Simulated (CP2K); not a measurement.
# Inner-shell spectrum of boroxine, part 2 of 2

Wanted: line positions and strengths at the B K edge of boroxine.

CP2K 2026.2; core excitations of boroxine by linear-response TDDFT with core-valence separation.

So far. Step 4 (GW2X correction, B K edge): Against PBEh(45%) in aug-cc-pVDZ, the leading line moves by +7.75 eV, to 194.77 eV. Step 5 (Another functional, B K edge): Against PBEh(45%) in aug-cc-pVDZ, the leading line moves by -9.39 eV, to 177.63 eV; the strength of B1's goes from 0.0792 to 0.0329. The next line of B1 over the strength cut lies 1.21 eV higher, against 4.11.

## Step 6: Another basis, B K edge

Level of this step: core excitations by linear-response TDDFT with core-valence separation, all-electron GAPW, PBEh(45%) (CP2K).

Changed: basis from aug-cc-pVDZ to pc-2.

File run.inp:

```
&GLOBAL
  PROJECT mol
  RUN_TYPE ENERGY
  PRINT_LEVEL LOW
  PREFERRED_DIAG_LIBRARY SCALAPACK
&END GLOBAL
&FORCE_EVAL
  &DFT
    BASIS_SET_FILE_NAME EMSL_BASIS_SETS
    POTENTIAL_FILE_NAME POTENTIAL
    AUTO_BASIS RI_XAS MEDIUM
    CHARGE 0
    &MGRID
      CUTOFF 300
      REL_CUTOFF 50
      NGRIDS 5
    &END MGRID
    &QS
      METHOD GAPW
    &END QS
    &POISSON
      PERIODIC NONE
      PSOLVER WAVELET
    &END POISSON
    &SCF
      SCF_GUESS ATOMIC
      EPS_SCF 1.0E-07
      MAX_SCF 60
    &END SCF
    &XC
      &XC_FUNCTIONAL
        &HYB_GGA_XC_PBEH
          _BETA 0.45
        &END HYB_GGA_XC_PBEH
      &END XC_FUNCTIONAL
      &HF
        FRACTION 0.45
        &MEMORY
          MAX_MEMORY 3600
        &END MEMORY
      &END HF
    &END XC
    &XAS_TDP
      &DONOR_STATES
        DEFINE_EXCITED BY_INDEX
        ATOM_LIST 1
        STATE_TYPES 1s
        N_SEARCH 6
        LOCALIZE
      &END DONOR_STATES
      TAMM_DANCOFF T
      N_EXCITED 30
      GRID B 150 200
      &KERNEL
        RI_REGION 3
        &XC_FUNCTIONAL
          &HYB_GGA_XC_PBEH
            _BETA 0.45
          &END HYB_GGA_XC_PBEH
        &END XC_FUNCTIONAL
        &EXACT_EXCHANGE
          FRACTION 0.45
        &END EXACT_EXCHANGE
      &END KERNEL
    &END XAS_TDP
    &LOCALIZE
    &END LOCALIZE
  &END DFT
  &SUBSYS
    &CELL
      ABC 13 13 13
      PERIODIC NONE
    &END CELL
    &TOPOLOGY
      &CENTER_COORDINATES
      &END CENTER_COORDINATES
    &END TOPOLOGY
    &COORD
      B    -0.473204    1.254975    0.358284
      O    -1.301985    0.146346    0.440180
      B    -0.830359   -1.108688    0.083923
      O     0.475425   -1.261609   -0.358427
      B     1.301380   -0.145883   -0.446370
      O     0.829863    1.113395   -0.094264
      H    -0.877149    2.329048    0.681999
      H    -1.549605   -2.057303    0.159888
      H     2.425633   -0.270282   -0.825214
    &END COORD
    &KIND B
      BASIS_SET pc-2
      POTENTIAL ALL
    &END KIND
    &KIND O
      BASIS_SET pc-2
      POTENTIAL ALL
    &END KIND
    &KIND H
      BASIS_SET pc-2
      POTENTIAL ALL
    &END KIND
  &END SUBSYS
&END FORCE_EVAL
```

The run is started by

```
OMP_NUM_THREADS=2 cp2k.psmp -i run.inp -o run.out
```

Numbers of over 12 decimals in the logs are rounded to 6 here.

Output:

```text
 [... SCF ...]
 Total energy:                                              -302.102012
 [...]
  # Start of calculations for donor state of type 1s for atom   1 of kind B
    The following localized MO(s) have been associated with the donor state(s)
    based on the overlap with the components of a minimal STO basis:
                                             Spin   MO index     overlap(sum)
                                                1          6          0.99607
    The next best overlap for spin 1 is 0.00000 for MO with index    1
    Mulliken population analysis retricted to the associated MO(s) yields:
                                                  Spin  MO index     charge
                                                     1         6      0.996
    Calculations done:
    First singlet XAS excitation energy (eV):                186.874347
  !===========================================================================!
  !     End of TDDFPT driven X-rays absorption spectroscopy calculations      !
  !===========================================================================!
 ENERGY| Total FORCE_EVAL ( QS ) energy [hartree]           -302.102012
```

The job ended after 62 s (2 threads of Arm Neoverse V2, shared host; peak memory 2.4 GiB; 1.8 min of CPU time).

Against PBEh(45%) in aug-cc-pVDZ, the leading line moves by -0.15 eV, to 186.87 eV; the strength of B1's goes from 0.0792 to 0.0845. The next line of B1 over the strength cut lies 4.83 eV higher, against 4.11.

```
                             atom  energy (eV)  states  strength, one atom
B1 (bonded to 2 O and H), 3 alike       186.87       1              0.0845
                                        191.70       1              0.0019
                                        192.06       1              0.0187
                                        192.32       1              0.0071
```

## Step 7: Full TDDFT, B K edge

Changed: the Tamm–Dancoff approximation dropped. The orbitals of the earlier run with this functional and basis are copied in, so most of the SCF is skipped.

File run.inp:

```
&GLOBAL
  PROJECT mol
  RUN_TYPE ENERGY
  PRINT_LEVEL LOW
  PREFERRED_DIAG_LIBRARY SCALAPACK
&END GLOBAL
&FORCE_EVAL
  &DFT
    BASIS_SET_FILE_NAME EMSL_BASIS_SETS
    POTENTIAL_FILE_NAME POTENTIAL
    AUTO_BASIS RI_XAS MEDIUM
    CHARGE 0
    &MGRID
      CUTOFF 300
      REL_CUTOFF 50
      NGRIDS 5
    &END MGRID
    &QS
      METHOD GAPW
    &END QS
    &POISSON
      PERIODIC NONE
      PSOLVER WAVELET
    &END POISSON
    &SCF
      SCF_GUESS RESTART
      EPS_SCF 1.0E-07
      MAX_SCF 60
    &END SCF
    &XC
      &XC_FUNCTIONAL
        &HYB_GGA_XC_PBEH
          _BETA 0.45
        &END HYB_GGA_XC_PBEH
      &END XC_FUNCTIONAL
      &HF
        FRACTION 0.45
        &MEMORY
          MAX_MEMORY 3600
        &END MEMORY
      &END HF
    &END XC
    &XAS_TDP
      &DONOR_STATES
        DEFINE_EXCITED BY_INDEX
        ATOM_LIST 1
        STATE_TYPES 1s
        N_SEARCH 6
        LOCALIZE
      &END DONOR_STATES
      TAMM_DANCOFF F
      N_EXCITED 30
      GRID B 150 200
      &KERNEL
        RI_REGION 3
        &XC_FUNCTIONAL
          &HYB_GGA_XC_PBEH
            _BETA 0.45
          &END HYB_GGA_XC_PBEH
        &END XC_FUNCTIONAL
        &EXACT_EXCHANGE
          FRACTION 0.45
        &END EXACT_EXCHANGE
      &END KERNEL
    &END XAS_TDP
    &LOCALIZE
    &END LOCALIZE
  &END DFT
  &SUBSYS
    &CELL
      ABC 13 13 13
      PERIODIC NONE
    &END CELL
    &TOPOLOGY
      &CENTER_COORDINATES
      &END CENTER_COORDINATES
    &END TOPOLOGY
    &COORD
      B    -0.473204    1.254975    0.358284
      O    -1.301985    0.146346    0.440180
      B    -0.830359   -1.108688    0.083923
      O     0.475425   -1.261609   -0.358427
      B     1.301380   -0.145883   -0.446370
      O     0.829863    1.113395   -0.094264
      H    -0.877149    2.329048    0.681999
      H    -1.549605   -2.057303    0.159888
      H     2.425633   -0.270282   -0.825214
    &END COORD
    &KIND B
      BASIS_SET aug-cc-pVDZ
      POTENTIAL ALL
    &END KIND
    &KIND O
      BASIS_SET aug-cc-pVDZ
      POTENTIAL ALL
    &END KIND
    &KIND H
      BASIS_SET aug-cc-pVDZ
      POTENTIAL ALL
    &END KIND
  &END SUBSYS
&END FORCE_EVAL
```

Output:

```text
 [... SCF ...]
 Total energy:                                              -302.009421
 [...]
  # Start of calculations for donor state of type 1s for atom   1 of kind B
    The following localized MO(s) have been associated with the donor state(s)
    based on the overlap with the components of a minimal STO basis:
                                             Spin   MO index     overlap(sum)
                                                1          6          1.00495
    The next best overlap for spin 1 is 0.00000 for MO with index    1
    Mulliken population analysis retricted to the associated MO(s) yields:
                                                  Spin  MO index     charge
                                                     1         6      1.006
    Calculations done:
    First singlet XAS excitation energy (eV):                187.016369
  !===========================================================================!
  !     End of TDDFPT driven X-rays absorption spectroscopy calculations      !
  !===========================================================================!
 ENERGY| Total FORCE_EVAL ( QS ) energy [hartree]           -302.009421
```

Elapsed: 15 s, on 2 threads; peak memory 1.6 GiB.

Against PBEh(45%) in aug-cc-pVDZ, the leading lines stay where they were.

## Step 8: A changed run, B K edge

In this try the input is made faulty on purpose, to show what that does.

File run.inp:

```
&GLOBAL
  PROJECT mol
  RUN_TYPE ENERGY
  PRINT_LEVEL LOW
  PREFERRED_DIAG_LIBRARY SCALAPACK
&END GLOBAL
&FORCE_EVAL
  &DFT
    BASIS_SET_FILE_NAME EMSL_BASIS_SETS
    POTENTIAL_FILE_NAME POTENTIAL
    AUTO_BASIS RI_XAS MEDIUM
    CHARGE 0
    &MGRID
      CUTOFF 300
      REL_CUTOFF 50
      NGRIDS 5
    &END MGRID
    &QS
      METHOD GAPW
    &END QS
    &POISSON
      PERIODIC NONE
      PSOLVER WAVELET
    &END POISSON
    &SCF
      SCF_GUESS ATOMIC
      EPS_SCF 1.0E-07
      MAX_SCF 60
    &END SCF
    &XC
      &XC_FUNCTIONAL
        &HYB_GGA_XC_PBEH
          _BETA 0.45
        &END HYB_GGA_XC_PBEH
      &END XC_FUNCTIONAL
      &HF
        FRACTION 0.45
        &MEMORY
          MAX_MEMORY 3600
        &END MEMORY
      &END HF
    &END XC
    &XAS_TDP
      &DONOR_STATES
        DEFINE_EXCITED BY_INDEX
        ATOM_LIST 1
        STATE_TYPES 1s
        N_SEARCH 6
        LOCALIZE
      &END DONOR_STATES
      TAMM_DANCOFF T
      N_EXCITED 30
      GRID B 150 200
      &KERNEL
        RI_REGION 3
        &XC_FUNCTIONAL
          &HYB_GGA_XC_PBEH
            _BETA 0.45
          &END HYB_GGA_XC_PBEH
        &END XC_FUNCTIONAL
        &EXACT_EXCHANGE
          FRACTION 0.45
        &END EXACT_EXCHANGE
      &END KERNEL
    &END XAS_TDP
    &LOCALIZE
    &END LOCALIZE
  &END DFT
  &SUBSYS
    &CELL
      ABC 13 13 13
      PERIODIC NONE
    &END CELL
    &TOPOLOGY
      &CENTER_COORDINATES
      &END CENTER_COORDINATES
    &END TOPOLOGY
    &COORD
      B    -0.473204    1.254975    0.358284
      O    -1.301985    0.146346    0.440180
      B    -0.830359   -1.108688    0.083923
      O     0.475425   -1.261609   -0.358427
      B     1.301380   -0.145883   -0.446370
      O     0.829863    1.113395   -0.094264
      H    -0.877149    2.329048    0.681999
      H    -1.549605   -2.057303    0.159888
      H     2.425633   -0.270282   -0.825214
    &END COORD
    &KIND B
      BASIS_SET 3-21G*
      POTENTIAL ALL
    &END KIND
    &KIND O
      BASIS_SET 3-21G*
      POTENTIAL ALL
    &END KIND
    &KIND H
      BASIS_SET 3-21G*
      POTENTIAL ALL
    &END KIND
  &END SUBSYS
&END FORCE_EVAL
```

Output:

```text
 [... SCF ...]
 Total energy:                                              -300.342254
 [...]
  # Start of calculations for donor state of type 1s for atom   1 of kind B
    The following localized MO(s) have been associated with the donor state(s)
    based on the overlap with the components of a minimal STO basis:
                                             Spin   MO index     overlap(sum)
                                                1          6          0.99992
    The next best overlap for spin 1 is 0.00000 for MO with index    1
    Mulliken population analysis retricted to the associated MO(s) yields:
                                                  Spin  MO index     charge
                                                     1         6      1.001
    Calculations done:
    First singlet XAS excitation energy (eV):                186.296834
  !===========================================================================!
  !     End of TDDFPT driven X-rays absorption spectroscopy calculations      !
  !===========================================================================!
 ENERGY| Total FORCE_EVAL ( QS ) energy [hartree]           -300.342254
```

It took 26 s on 2 threads; peak memory 1.2 GiB.

The input has a fault: the basis is far too small. Against PBEh(45%) in aug-cc-pVDZ, the leading line moves by -0.72 eV, to 186.30 eV. The next line of B1 over the strength cut lies 7.16 eV higher, against 4.11.

```
                             atom  energy (eV)  states  strength, one atom
B1 (bonded to 2 O and H), 3 alike       186.30       1              0.0786
                                        193.46       1              0.0325
                                        195.35       1              0.0866
                                        197.61       1              0.0041
```

## Step 9: The B K edge level by level

```
           level  exact exchange (%)  B1 (eV)
             PBE                   0   177.63
       PBEh(45%)                  45   187.02
PBEh(45%) + GW2X                  45   194.77
```

Leading lines.

## Step 10: Results

```yaml
b_1s_ionisation_energy_pbeh_45_gw2x: B1 200.64 eV
b_k_edge_leading_lines_pbeh_45_gw2x: B1 194.77 eV
```

At the B K edge the leading line of B1 moves from 177.6 eV (PBE) to 187.0 eV (PBEh(45%)); with GW2X it lies at 194.8 eV (PBEh(45%)). Lines are vertical, at one geometry, with no vibrational structure. GW2X ionisation energies and lines can be off by 1 to 2 eV either way, and a good line position may hide errors that cancel. These values hold no scalar relativity. Rydberg lines, and the discretised continuum above threshold, depend on the basis and the box.

[Banner, clock and machine lines of the logs are left out without a mark of their own.]

[Logs are printed without paths, hosts, clocks, repeated set-up lines and the standing remarks that a program may print on its own settings, such as how far it seeks lower states.]

[Hosts, paths, dates, database ids (printed as entryN), source tags and the programs' standing remarks are cut or masked in the printed files.]
